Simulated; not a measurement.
# C on Rh(110): change of the work function

How does C on the hollow site change the work function of Rh(110) as the layer fills?

Program: an electronic-structure code. Level of theory: plane-wave DFT, r2SCAN, built-in PAW, in the first sound run; inputs show where later runs differ. Results are calculated unless marked as measured.

Most raw output is cut from this account.

In doubt: Bader basins on short bonds can need a finer grid (steps 3, 4), which would bear on Bader charges.

## Step 1: Starting point

The cell holds 5 atoms: 5 Rh. Cell: a = 3.800 Å, b = 2.687 Å, c = 23.374 Å, α = 90.0°, β = 90.0°, γ = 90.0°. Vacuum lies along c.

## Step 2: The clean slab

The bare slab comes first, as the zero from which every change is counted. The two lowest layers are held at bulk places and the upper ones relax. The dipole correction removes the false field that a one-sided slab makes across the periodic vacuum, so each face gets a flat vacuum level of its own.

Contents of input.yaml:

```yaml
crystal:
  lattice:
    - [3.8, 0.0, 0.0]
    - [0.0, 2.6870057685, 0.0]
    - [0.0, 0.0, 23.374011537]
  atoms:
    - { symbol: Rh, position: [0.0, 0.0, 0.3850430204] }
    - { symbol: Rh, position: [0.5, 0.5, 0.4425215102] }
    - { symbol: Rh, position: [0.0, 0.0, 0.5] }
    - { symbol: Rh, position: [0.5, 0.5, 0.5574784898] }
    - { symbol: Rh, position: [0.0, 0.0, 0.6149569796] }
kpoints:
  mp_grid: { grid: [8, 11, 1] }
hamiltonian:
  xc: r2scan
scf:
  occupations: { method: fermi_dirac, width: 0.1 }
  convergence: { dr2_threshold: 1.0e-08 }
efield:
  axis: 3
  dipole_correction: true
  ramp_position: 0.97
  ramp_width: 0.06
relax:
  f_tol: 0.02
  max_steps: 60
  constraints: [{ sites: [0, 1] }]
output:
  write_potential: true
  write_density: true
  volumetric_format: npy
```

On the command line:

```bash
$ dft run input.yaml --threads 4 --pin off --max-ram 12288MiB --backend cpu --events-out ev --progress --plain --runs-dir out
```

It took 1.8 min on 4 threads of Arm Neoverse V1, shared host; peak memory 1.2 GiB.

The steps of the relaxation:

| step | energy less that of the first step (eV) | largest force component (eV/Å) |
| --- | --- | --- |
| 1 | 0.0000 | 1.2394 |
| 2 | -0.1013 | 0.6504 |
| 3 | -0.1193 | 0.2169 |
| 4 | -0.1217 | 0.0331 |
| 5 | -0.1218 | 0.0142 |

The run keeps the 4 symmetry operations that it works with, so distortions that break them were not tested.

The atoms that moved most (Å):

| atom | dx | dy | dz | length |
| --- | --- | --- | --- | --- |
| Rh5 | 0.000 | 0.000 | -0.163 | 0.163 |
| Rh3 | 0.000 | 0.000 | -0.070 | 0.070 |
| Rh4 | 0.000 | 0.000 | 0.045 | 0.045 |

Final coordinates:

```xyz
5
Lattice="3.8000 0.0000 0.0000 0.0000 2.6870 0.0000 0.0000 0.0000 23.3740" Properties=species:S:1:pos:R:3
Rh    0.0000    0.0000    9.0000
Rh    1.9000    1.3435   10.3435
Rh    0.0000    0.0000   11.6166
Rh    1.9000    1.3435   13.0753
Rh    0.0000    0.0000   14.2113
```

Numbers from this step:

- energy at zero smearing: -32072.9353 eV
- work function, upper face: 4.576 eV
- work function, lower face: 4.481 eV
- dipole along the normal: -0.005375 e·Å
- step between the vacuum levels: 0.09525 eV

Running mean over 1.344 Å of the planar mean; the ramp of the sawtooth is left out. The electron's electrostatic potential energy less the Fermi level by z:

| z (Å) | electron's electrostatic potential energy less the Fermi level (eV) |
| --- | --- |
| 3.0 | 4.48 |
| 3.5 | 4.48 |
| 4.0 | 4.48 |
| 4.5 | 4.48 |
| 5.0 | 4.48 |
| 5.5 | 4.47 |
| 6.0 | 4.46 |
| 6.5 | 4.40 |
| 7.0 | 4.19 |
| 7.5 | 3.35 |
| 8.0 | -0.203 |
| 8.5 | -6.56 |
| 9.0 | -11.2 |
| 9.5 | -12.4 |
| 10.0 | -12.9 |
| 10.5 | -13.6 |
| 11.0 | -13.9 |
| 11.5 | -13.3 |
| 12.0 | -11.9 |
| 12.5 | -11.8 |
| 13.0 | -13.5 |
| 13.5 | -15.3 |
| 14.0 | -14.3 |
| 14.5 | -9.65 |
| 15.0 | -2.87 |
| 15.5 | 2.39 |
| 16.0 | 4.07 |
| 16.5 | 4.44 |
| 17.0 | 4.54 |
| 17.5 | 4.57 |
| 18.0 | 4.57 |
| 18.5 | 4.58 |
| 19.0 | 4.58 |
| 19.5 | 4.58 |
| 20.0 | 4.58 |

The relaxation took 5 steps and lowered the energy by 0.12 eV; the largest force on the free atoms ends at 0.014 eV/Å.

The work function of the upper face is 4.58 eV.

## Step 3: The covered slab, k-mesh 4×6×1, coverage 0.25 ML

System of this step: Rh20C (C/Rh(110)). The cell holds 21 atoms: 20 Rh and 1 C. Its edges and angles: a = 7.600 Å, b = 5.374 Å, c = 23.711 Å, α = 90.0°, β = 90.0°, γ = 90.0°. Vacuum lies along c.

The clean slab as it ended is repeated in the plane and the adsorbate is set on one face; the cell's size fixes the coverage, and the k-mesh shrinks with it to keep the sampling density about even. Adsorbate and upper layers relax, since the dipole depends on the height.

Contents of input.yaml:

```yaml
crystal:
  lattice:
    - [7.6, 0.0, 0.0]
    - [0.0, 5.374011537, 0.0]
    - [0.0, 0.0, 23.7113049397]
  atoms:
    - { symbol: Rh, position: [0.0, 0.0, 0.3795657819] }
    - { symbol: Rh, position: [0.25, 0.25, 0.43622664] }
    - { symbol: Rh, position: [0.0, 0.0, 0.4899174429] }
    - { symbol: Rh, position: [0.25, 0.25, 0.5514375215] }
    - { symbol: Rh, position: [0.0, 0.0, 0.5993472302] }
    - { symbol: Rh, position: [0.0, 0.5, 0.3795657819] }
    - { symbol: Rh, position: [0.25, 0.75, 0.43622664] }
    - { symbol: Rh, position: [0.0, 0.5, 0.4899174429] }
    - { symbol: Rh, position: [0.25, 0.75, 0.5514375215] }
    - { symbol: Rh, position: [0.0, 0.5, 0.5993472302] }
    - { symbol: Rh, position: [0.5, 0.0, 0.3795657819] }
    - { symbol: Rh, position: [0.75, 0.25, 0.43622664] }
    - { symbol: Rh, position: [0.5, 0.0, 0.4899174429] }
    - { symbol: Rh, position: [0.75, 0.25, 0.5514375215] }
    - { symbol: Rh, position: [0.5, 0.0, 0.5993472302] }
    - { symbol: Rh, position: [0.5, 0.5, 0.3795657819] }
    - { symbol: Rh, position: [0.75, 0.75, 0.43622664] }
    - { symbol: Rh, position: [0.5, 0.5, 0.4899174429] }
    - { symbol: Rh, position: [0.75, 0.75, 0.5514375215] }
    - { symbol: Rh, position: [0.5, 0.5, 0.5993472302] }
    - { symbol: C, position: [0.25, 0.25, 0.6204342181] }
kpoints:
  mp_grid: { grid: [4, 6, 1] }
hamiltonian:
  xc: r2scan
scf:
  occupations: { method: fermi_dirac, width: 0.1 }
  convergence: { dr2_threshold: 1.0e-08 }
efield:
  axis: 3
  dipole_correction: true
  ramp_position: 0.97
  ramp_width: 0.06
relax:
  f_tol: 0.02
  max_steps: 60
  constraints: [{ sites: [0, 1, 5, 6, 10, 11, 15, 16] }]
output:
  bader: true
  dos: { projected: true, e_range: [-8, 4] }
  write_potential: true
  write_density: true
  volumetric_format: npy
  elf: true
```

Wall time 25 min (4 threads); peak memory 8.2 GiB.

Step by step:

| step | energy less that of the first step (eV) | largest force component (eV/Å) |
| --- | --- | --- |
| 1 | 0.0000 | 7.0279 |
| 2 | -0.5144 | 3.4129 |
| 3 | -0.8237 | 0.7077 |
| 4 | -0.8241 | 0.6647 |
| 5 | -0.8531 | 0.1021 |
| 6 | -0.8537 | 0.0389 |
| 7 | -0.8538 | 0.0034 |

The run keeps the 4 symmetry operations that it works with, so distortions that break them were not tested.

The atoms that moved most (Å):

| atom | dx | dy | dz | length |
| --- | --- | --- | --- | --- |
| Rh4 | 0.000 | 0.000 | -0.177 | 0.177 |
| Rh5 | 0.140 | 0.029 | 0.087 | 0.168 |
| Rh10 | 0.140 | -0.029 | 0.087 | 0.168 |
| Rh15 | -0.140 | 0.029 | 0.087 | 0.168 |
| Rh20 | -0.140 | -0.029 | 0.087 | 0.168 |
| Rh19 | 0.000 | 0.000 | 0.128 | 0.128 |
| Rh14 | 0.000 | 0.000 | 0.123 | 0.123 |
| Rh9 | 0.000 | 0.000 | -0.097 | 0.097 |

The relaxed structure:

```xyz
21
Lattice="7.6000 0.0000 0.0000 0.0000 5.3740 0.0000 0.0000 0.0000 23.7113" Properties=species:S:1:pos:R:3
Rh    0.0000    0.0000    9.0000
Rh    1.9000    1.3435   10.3435
Rh   -0.0367   -0.0050   11.6397
Rh    1.9000    1.3435   12.8985
Rh    0.1401    0.0287   14.2986
Rh    0.0000    2.6870    9.0000
Rh    1.9000    4.0305   10.3435
Rh   -0.0367    2.6920   11.6397
Rh    1.9000    4.0305   12.9787
Rh    0.1401    2.6583   14.2986
Rh    3.8000    0.0000    9.0000
Rh    5.7000    1.3435   10.3435
Rh    3.8367   -0.0050   11.6397
Rh    5.7000    1.3435   13.1983
Rh    3.6599    0.0287   14.2986
Rh    3.8000    2.6870    9.0000
Rh    5.7000    4.0305   10.3435
Rh    3.8367    2.6920   11.6397
Rh    5.7000    4.0305   13.2036
Rh    3.6599    2.6583   14.2986
C     1.9000    1.3435   14.7777
```

This step gave:

| Property | Result |
| --- | --- |
| energy at zero smearing | -128542.3816 eV |
| work function, upper face | 4.968 eV |
| work function, lower face | 4.533 eV |
| dipole along the normal | -0.09810 e·Å |
| step between the vacuum levels | 0.4346 eV |

Running mean over 1.344 Å of the planar mean; the ramp of the sawtooth is left out. Electron's electrostatic potential energy less the Fermi level against z:

| z (Å) | electron's electrostatic potential energy less the Fermi level (eV) |
| --- | --- |
| 3.5 | 4.53 |
| 4.0 | 4.53 |
| 4.5 | 4.53 |
| 5.0 | 4.53 |
| 5.5 | 4.53 |
| 6.0 | 4.51 |
| 6.5 | 4.45 |
| 7.0 | 4.23 |
| 7.5 | 3.39 |
| 8.0 | -0.189 |
| 8.5 | -6.56 |
| 9.0 | -11.2 |
| 9.5 | -12.4 |
| 10.0 | -12.8 |
| 10.5 | -13.4 |
| 11.0 | -13.6 |
| 11.5 | -13.3 |
| 12.0 | -12.4 |
| 12.5 | -11.9 |
| 13.0 | -12.8 |
| 13.5 | -14.1 |
| 14.0 | -14.3 |
| 14.5 | -11.7 |
| 15.0 | -5.23 |
| 15.5 | 1.31 |
| 16.0 | 4.13 |
| 16.5 | 4.77 |
| 17.0 | 4.92 |
| 17.5 | 4.96 |
| 18.0 | 4.97 |
| 18.5 | 4.97 |
| 19.0 | 4.97 |
| 19.5 | 4.97 |
| 20.0 | 4.97 |
| 20.5 | 4.97 |

The density of states has structure finer than the step of the table below, so its rows give means over 0.25 eV, whole bins alone (the curve runs from -8 to 1.98 eV). Peaks (eV: height): -4.060: 44.0, -3.940: 85.6, -3.790: 42.5, -2.830: 41.6, -2.770: 48.5, -2.470: 49.2, -2.140: 72.9.

Density of states against energy, zero at the Fermi level; means over each step:

| energy (eV) | density of states (states/eV a cell) |
| --- | --- |
| -7.50 | 0 |
| -7.25 | 0.0843 |
| -7.00 | 1.58 |
| -6.75 | 1.74 |
| -6.50 | 4.92 |
| -6.25 | 8.29 |
| -6.00 | 12.5 |
| -5.75 | 17.1 |
| -5.50 | 23.7 |
| -5.25 | 29.4 |
| -5.00 | 25.2 |
| -4.75 | 23.9 |
| -4.50 | 25.6 |
| -4.25 | 23.3 |
| -4.00 | 26.9 |
| -3.75 | 31.2 |
| -3.50 | 30.9 |
| -3.25 | 31.1 |
| -3.00 | 32.5 |
| -2.75 | 38.3 |
| -2.50 | 37.8 |
| -2.25 | 37.1 |
| -2.00 | 29.1 |
| -1.75 | 29.2 |
| -1.50 | 33.5 |
| -1.25 | 31.5 |
| -1.00 | 34.5 |
| -0.75 | 32.2 |
| -0.50 | 31.4 |
| -0.25 | 32.4 |
| 0.00 | 32.6 |
| 0.25 | 37.0 |
| 0.50 | 37.9 |
| 0.75 | 23.1 |
| 1.00 | 7.53 |
| 1.25 | 7.71 |
| 1.50 | 6.97 |
| 1.75 | 8.61 |

Projected DOS per atom over height of the atomic layer and energy from the Fermi level. Layers: Rh4 Rh4 Rh4 Rh4 Rh4 C from below.

Values in states/eV, 22 rows by 6 columns, each cell a mean:
```
0.34 0.29 0.28 0.31 0.36 0.86
0.30 0.25 0.28 0.30 0.33 0.66
0.80 0.75 0.91 0.68 0.65 0.28
1.95 1.86 1.95 1.66 1.74 0.38
1.93 1.70 1.08 1.61 1.68 0.25
2.14 1.47 1.07 1.56 1.69 0.31
2.11 1.37 1.51 1.35 1.64 0.47
2.21 1.10 1.37 1.18 2.09 0.46
2.08 1.04 1.03 1.07 1.51 0.49
2.22 1.55 1.57 1.53 2.25 0.33
1.85 1.78 1.81 1.62 1.85 0.38
1.45 1.51 1.43 1.60 1.61 0.51
1.65 1.86 1.08 1.56 1.45 0.40
0.83 1.41 1.09 1.20 1.01 0.58
0.77 1.60 1.52 1.23 0.90 0.38
0.57 1.65 2.13 1.38 0.77 0.56
0.40 1.37 1.98 1.36 0.56 0.40
0.15 0.56 0.91 1.16 0.47 0.87
0.04 0.16 0.25 0.48 0.30 0.80
0.03 0.10 0.15 0.11 0.03 0.03
0.00 0.01 0.01 0.01 0.00 0.00
0.00 0.00 0.00 0.00 0.00 0.00
```
Columns: height of the atomic layer (Å) from 9 to 14.8 (not evenly spaced); rows upwards: energy from the Fermi level (eV) from -7.96 to 1.95.

Electrostatic potential energy in the ca plane at fractional y = 0.250, with atoms of Rh and C within 0.2 Å of it. With pseudopotentials it is smooth inside the atoms' cores, unlike the true potential.

Values in eV, 11 rows by 16 columns, each cell a mean:
```
  7   7   4   4   4   3   4   3   5   7   8   8   8   8   8   8
  8   7   6 -16 -19   3 -22 -12   7   8   8   8   8   8   8   8
  8   8   6 -47 -51  -1 -57 -40   6   8   8   8   8   8   8   8
  8   8   6 -25 -29   2 -33 -20   7   8   8   8   8   8   8   8
  8   7   4   3   3   3   3   3   5   7   8   8   8   8   8   8
  7   6   3   5   5   2   5   3   3   7   8   8   8   8   8   8
  8   7   5   0  -1   3  -4   1   3   7   8   8   8   8   8   8
  8   8   6 -37 -41  -9 -57 -19 -32   5   8   8   8   8   8   8
  8   8   6 -43 -47 -12 -64 -24 -43   4   8   8   8   8   8   8
  8   7   5  -5  -7   2 -12  -1   1   7   8   8   8   8   8   8
  7   6   3   5   4   3   5   2   3   7   8   8   8   8   8   8
```
Columns run along c (16.0 Å, from fractional 0.28 to 0.95 of the cell; values clipped at the 3rd and 97th percentile), rows up along a (7.6 Å). Atoms in or near the plane, at fractional coordinates: Rh at (0.44, 0.25), Rh at (0.54, 0.25), Rh at (0.44, 0.75), Rh at (0.56, 0.75), C at (0.62, 0.25).

ELF in the ca plane at fractional y = 0.250, with atoms of Rh and C within 0.2 Å of it. It is the smooth field of the valence electrons, not physical close to the nuclei.

Ten even steps from '0' (0.00) to '9' (0.84), each cell a mean:
```
00123333222222322222233321100000000000000000
00112333322223332222233221100000000000000000
00012233234532322354323221000000000000000000
00001222358863223688532210000000000000000000
00001122479984224899742210000000000000000000
00001122378874224788632210000000000000000000
00011223246642222476423211000000000000000000
00112233323322332233233221000000000000000000
00122333322223322222233321100000000000000000
00123333222222322222223321100000000000000000
00122333222222322222222221100000000000000000
00112233322223332222223333100000000000000000
00011223234532323443246886420000000000000000
00001222358863225885377799731000000000000000
00001122479985237997574389841000000000000000
00001122378874236886475599741000000000000000
00011222246742324664368898521000000000000000
00112233323322332332234554210000000000000000
00122333222223332222222222100000000000000000
00123333222222322222223221100000000000000000
```
Columns run along c (16.0 Å, from fractional 0.28 to 0.95 of the cell), rows up along a (7.6 Å). Atoms in or near the plane, at fractional coordinates: Rh at (0.44, 0.25), Rh at (0.54, 0.25), Rh at (0.44, 0.75), Rh at (0.56, 0.75), C at (0.62, 0.25).

Valence density in the ca plane at fractional y = 0.250, with atoms of Rh and C within 0.2 Å of it. It is the smooth field of the valence electrons, not physical close to the nuclei.

Ten steps, logarithmic in the rise over the least value, from '0' (0 e/Å³) to '9' (13 e/Å³), each cell a mean:
```
00001122221122222112222210000000000000000000
00000122222222222222222110000000000000000000
00000112245542222455421100000000000000000000
00000012368874224788631100000000000000000000
00000012489985225899742000000000000000000000
00000012479984225899741000000000000000000000
00000012357753223577531100000000000000000000
00000112233332222333321100000000000000000000
00001122222222222222222110000000000000000000
00001222221122222112222210000000000000000000
00001122221122222212232210000000000000000000
00000122222222222222222211000000000000000000
00000112245543224554333331000000000000000000
00000012368874346887445542100000000000000000
00000012489985348998555553100000000000000000
00000012479984347997545542100000000000000000
00000012357753235775334432000000000000000000
00000112233332223333233321000000000000000000
00001122222222222222222210000000000000000000
00001222221122222112232210000000000000000000
```
Columns run along c (16.0 Å, from fractional 0.28 to 0.95 of the cell), rows up along a (7.6 Å). Atoms in or near the plane, at fractional coordinates: Rh at (0.44, 0.25), Rh at (0.54, 0.25), Rh at (0.44, 0.75), Rh at (0.56, 0.75), C at (0.62, 0.25).

The relaxation took 7 steps and lowered the energy by 0.85 eV; the largest force on the free atoms ends at 0.0034 eV/Å.

By hand: a sheet of dipoles makes a step −p/(ε₀A) in the electron's potential. With e/ε₀ = 180.95 V·Å, p = -0.09810 e·Å and A = 40.84 Å², that is −180.95 × (-0.09810) / 40.84 = +0.435 eV, and the two vacuum levels of the run differ by +0.435 eV.

The covered face has 4.97 eV, +0.39 eV against the clean one; the bare back face has moved by +0.05 eV, a measure of how thin the slab is.

## Step 4: The covered slab, k-mesh 4×6×1, coverage 0.5 ML

System of this step: Rh10C (C/Rh(110)). The cell holds 22 atoms: 20 Rh and 2 C. Its edges and angles: a = 7.600 Å, b = 5.374 Å, c = 23.711 Å, α = 90.0°, β = 90.0°, γ = 90.0°. Vacuum lies along c.

Another coverage, to see how the dipoles act on each other as their distance changes.

input.yaml, as its differences from that of step 3:

```diff
@@ -27,2 +27,3 @@
     - { symbol: C, position: [0.25, 0.25, 0.6204342181] }
+    - { symbol: C, position: [0.75, 0.75, 0.6204342181] }
 kpoints:
@@ -49,2 +50 @@
   volumetric_format: npy
-  elf: true
```

Wall time 20 min (4 threads); peak memory 8.2 GiB.

Step by step:

| step | energy less that of the first step (eV) | largest force component (eV/Å) |
| --- | --- | --- |
| 1 | 0.0000 | 7.0869 |
| 2 | -1.1779 | 3.3158 |
| 3 | -1.4551 | 0.7054 |
| 4 | -1.4050 | 0.5466 |
| 5 | -1.4932 | 0.0506 |
| 6 | -1.4933 | 0.0199 |

Relaxation step 4 was tried and not accepted.

Forces are held to the 8 operations that the run works with; a distortion that breaks them can't arise in this run.

The atoms that moved most (Å):

| atom | dx | dy | dz | length |
| --- | --- | --- | --- | --- |
| Rh5 | 0.000 | 0.000 | 0.183 | 0.183 |
| Rh10 | 0.000 | 0.000 | 0.183 | 0.183 |
| Rh15 | 0.000 | 0.000 | 0.183 | 0.183 |
| Rh20 | 0.000 | 0.000 | 0.183 | 0.183 |
| C21 | 0.000 | 0.000 | 0.112 | 0.112 |
| C22 | 0.000 | 0.000 | 0.112 | 0.112 |
| Rh19 | 0.000 | 0.000 | -0.076 | 0.076 |
| Rh4 | 0.000 | 0.000 | -0.076 | 0.076 |

Final coordinates:

```cif
data_structure
_symmetry_space_group_name_H-M 'P 1'
_symmetry_Int_Tables_number 1
_cell_length_a 7.6000
_cell_length_b 5.3740
_cell_length_c 23.7113
_cell_angle_alpha 90.000
_cell_angle_beta 90.000
_cell_angle_gamma 90.000
_cell_volume 968.43
loop_
_atom_site_label
_atom_site_type_symbol
_atom_site_fract_x
_atom_site_fract_y
_atom_site_fract_z
_atom_site_occupancy
Rh1 Rh 0.00000 0.00000 0.37957 1
Rh2 Rh 0.25000 0.25000 0.43623 1
Rh3 Rh 0.00000 0.00000 0.49031 1
Rh4 Rh 0.25000 0.25000 0.54822 1
Rh5 Rh 0.00000 0.00000 0.60708 1
Rh6 Rh 0.00000 0.50000 0.37957 1
Rh7 Rh 0.25000 0.75000 0.43623 1
Rh8 Rh 0.00000 0.50000 0.49031 1
Rh9 Rh 0.25000 0.75000 0.55243 1
Rh10 Rh 0.00000 0.50000 0.60708 1
Rh11 Rh 0.50000 0.00000 0.37957 1
Rh12 Rh 0.75000 0.25000 0.43623 1
Rh13 Rh 0.50000 0.00000 0.49031 1
Rh14 Rh 0.75000 0.25000 0.55243 1
Rh15 Rh 0.50000 0.00000 0.60708 1
Rh16 Rh 0.50000 0.50000 0.37957 1
Rh17 Rh 0.75000 0.75000 0.43623 1
Rh18 Rh 0.50000 0.50000 0.49031 1
Rh19 Rh 0.75000 0.75000 0.54822 1
Rh20 Rh 0.50000 0.50000 0.60708 1
C21 C 0.25000 0.25000 0.62516 1
C22 C 0.75000 0.75000 0.62516 1
```

Numbers from this step:

```
energy at zero smearing        : -128792.7788 eV
work function, upper face      : 5.330 eV
work function, lower face      : 4.476 eV
dipole along the normal        : -0.1926 e·Å
step between the vacuum levels : 0.8535 eV
```

The density of states has structure finer than the step of the table below, so its rows give means over 0.25 eV, whole bins alone (the curve runs from -8 to 1.98 eV). Peaks (eV: height): -3.550: 63.1, -2.590: 48.2, -2.500: 51.0, -2.110: 77.9, -1.380: 53.4, 0.180: 52.3, 0.390: 71.0.

Density of states against energy, zero at the Fermi level; means over each step:

| energy (eV) | density of states (states/eV a cell) |
| --- | --- |
| -7.25 | 0.00230 |
| -7.00 | 1.23 |
| -6.75 | 2.28 |
| -6.50 | 5.00 |
| -6.25 | 6.24 |
| -6.00 | 10.8 |
| -5.75 | 19.9 |
| -5.50 | 21.9 |
| -5.25 | 34.0 |
| -5.00 | 29.9 |
| -4.75 | 26.3 |
| -4.50 | 26.2 |
| -4.25 | 20.1 |
| -4.00 | 22.7 |
| -3.75 | 28.0 |
| -3.50 | 34.6 |
| -3.25 | 34.8 |
| -3.00 | 27.7 |
| -2.75 | 39.1 |
| -2.50 | 38.2 |
| -2.25 | 34.1 |
| -2.00 | 30.5 |
| -1.75 | 32.6 |
| -1.50 | 34.7 |
| -1.25 | 29.1 |
| -1.00 | 38.1 |
| -0.75 | 32.0 |
| -0.50 | 33.5 |
| -0.25 | 28.4 |
| 0.00 | 32.9 |
| 0.25 | 37.7 |
| 0.50 | 37.1 |
| 0.75 | 20.0 |
| 1.00 | 7.31 |
| 1.25 | 11.5 |
| 1.50 | 7.38 |
| 1.75 | 9.99 |

Projected DOS per atom over height of the atomic layer and energy from the Fermi level. Layers: Rh4 Rh4 Rh4 Rh4 Rh4C2 from below.

Ten even steps from '0' (0.00 states/eV) to '9' (2.19 states/eV), each cell a mean:
```
11112
11112
33322
88864
97565
96475
96666
95547
94445
96767
87865
76765
78464
35443
37663
27983
16972
02342
00111
00000
00000
00000
```
Columns: height of the atomic layer (Å) from 9 to 14.5 (not evenly spaced); rows upwards: energy from the Fermi level (eV) from -7.96 to 1.95.

The relaxation took 6 steps and lowered the energy by 1.5 eV; the largest force on the free atoms ends at 0.020 eV/Å.

The covered face has 5.33 eV, +0.75 eV against the clean one; the bare back face has moved by -0.00 eV, a measure of how thin the slab is.

(Continued in part 2 of 2.)

[Logs are printed without paths, hosts, clocks, repeated set-up lines and the standing remarks that a program may print on its own settings, such as how far it seeks lower states.]

[Hosts, paths, dates, database ids (printed as entryN), source tags and the programs' standing remarks are cut or masked in the printed files.]

[Maps of the electrostatic potential energy from the program leave out the sawtooth potential of an applied field or a dipole correction, so their vacuum need not be flat; planar profiles and work functions include it.]

[The density of states shown here was stored with 400 of the rows of the run's finer table, so its peaks can read low, often by over a quarter, or be missed, and its means over a window can be off by a tenth or more.]
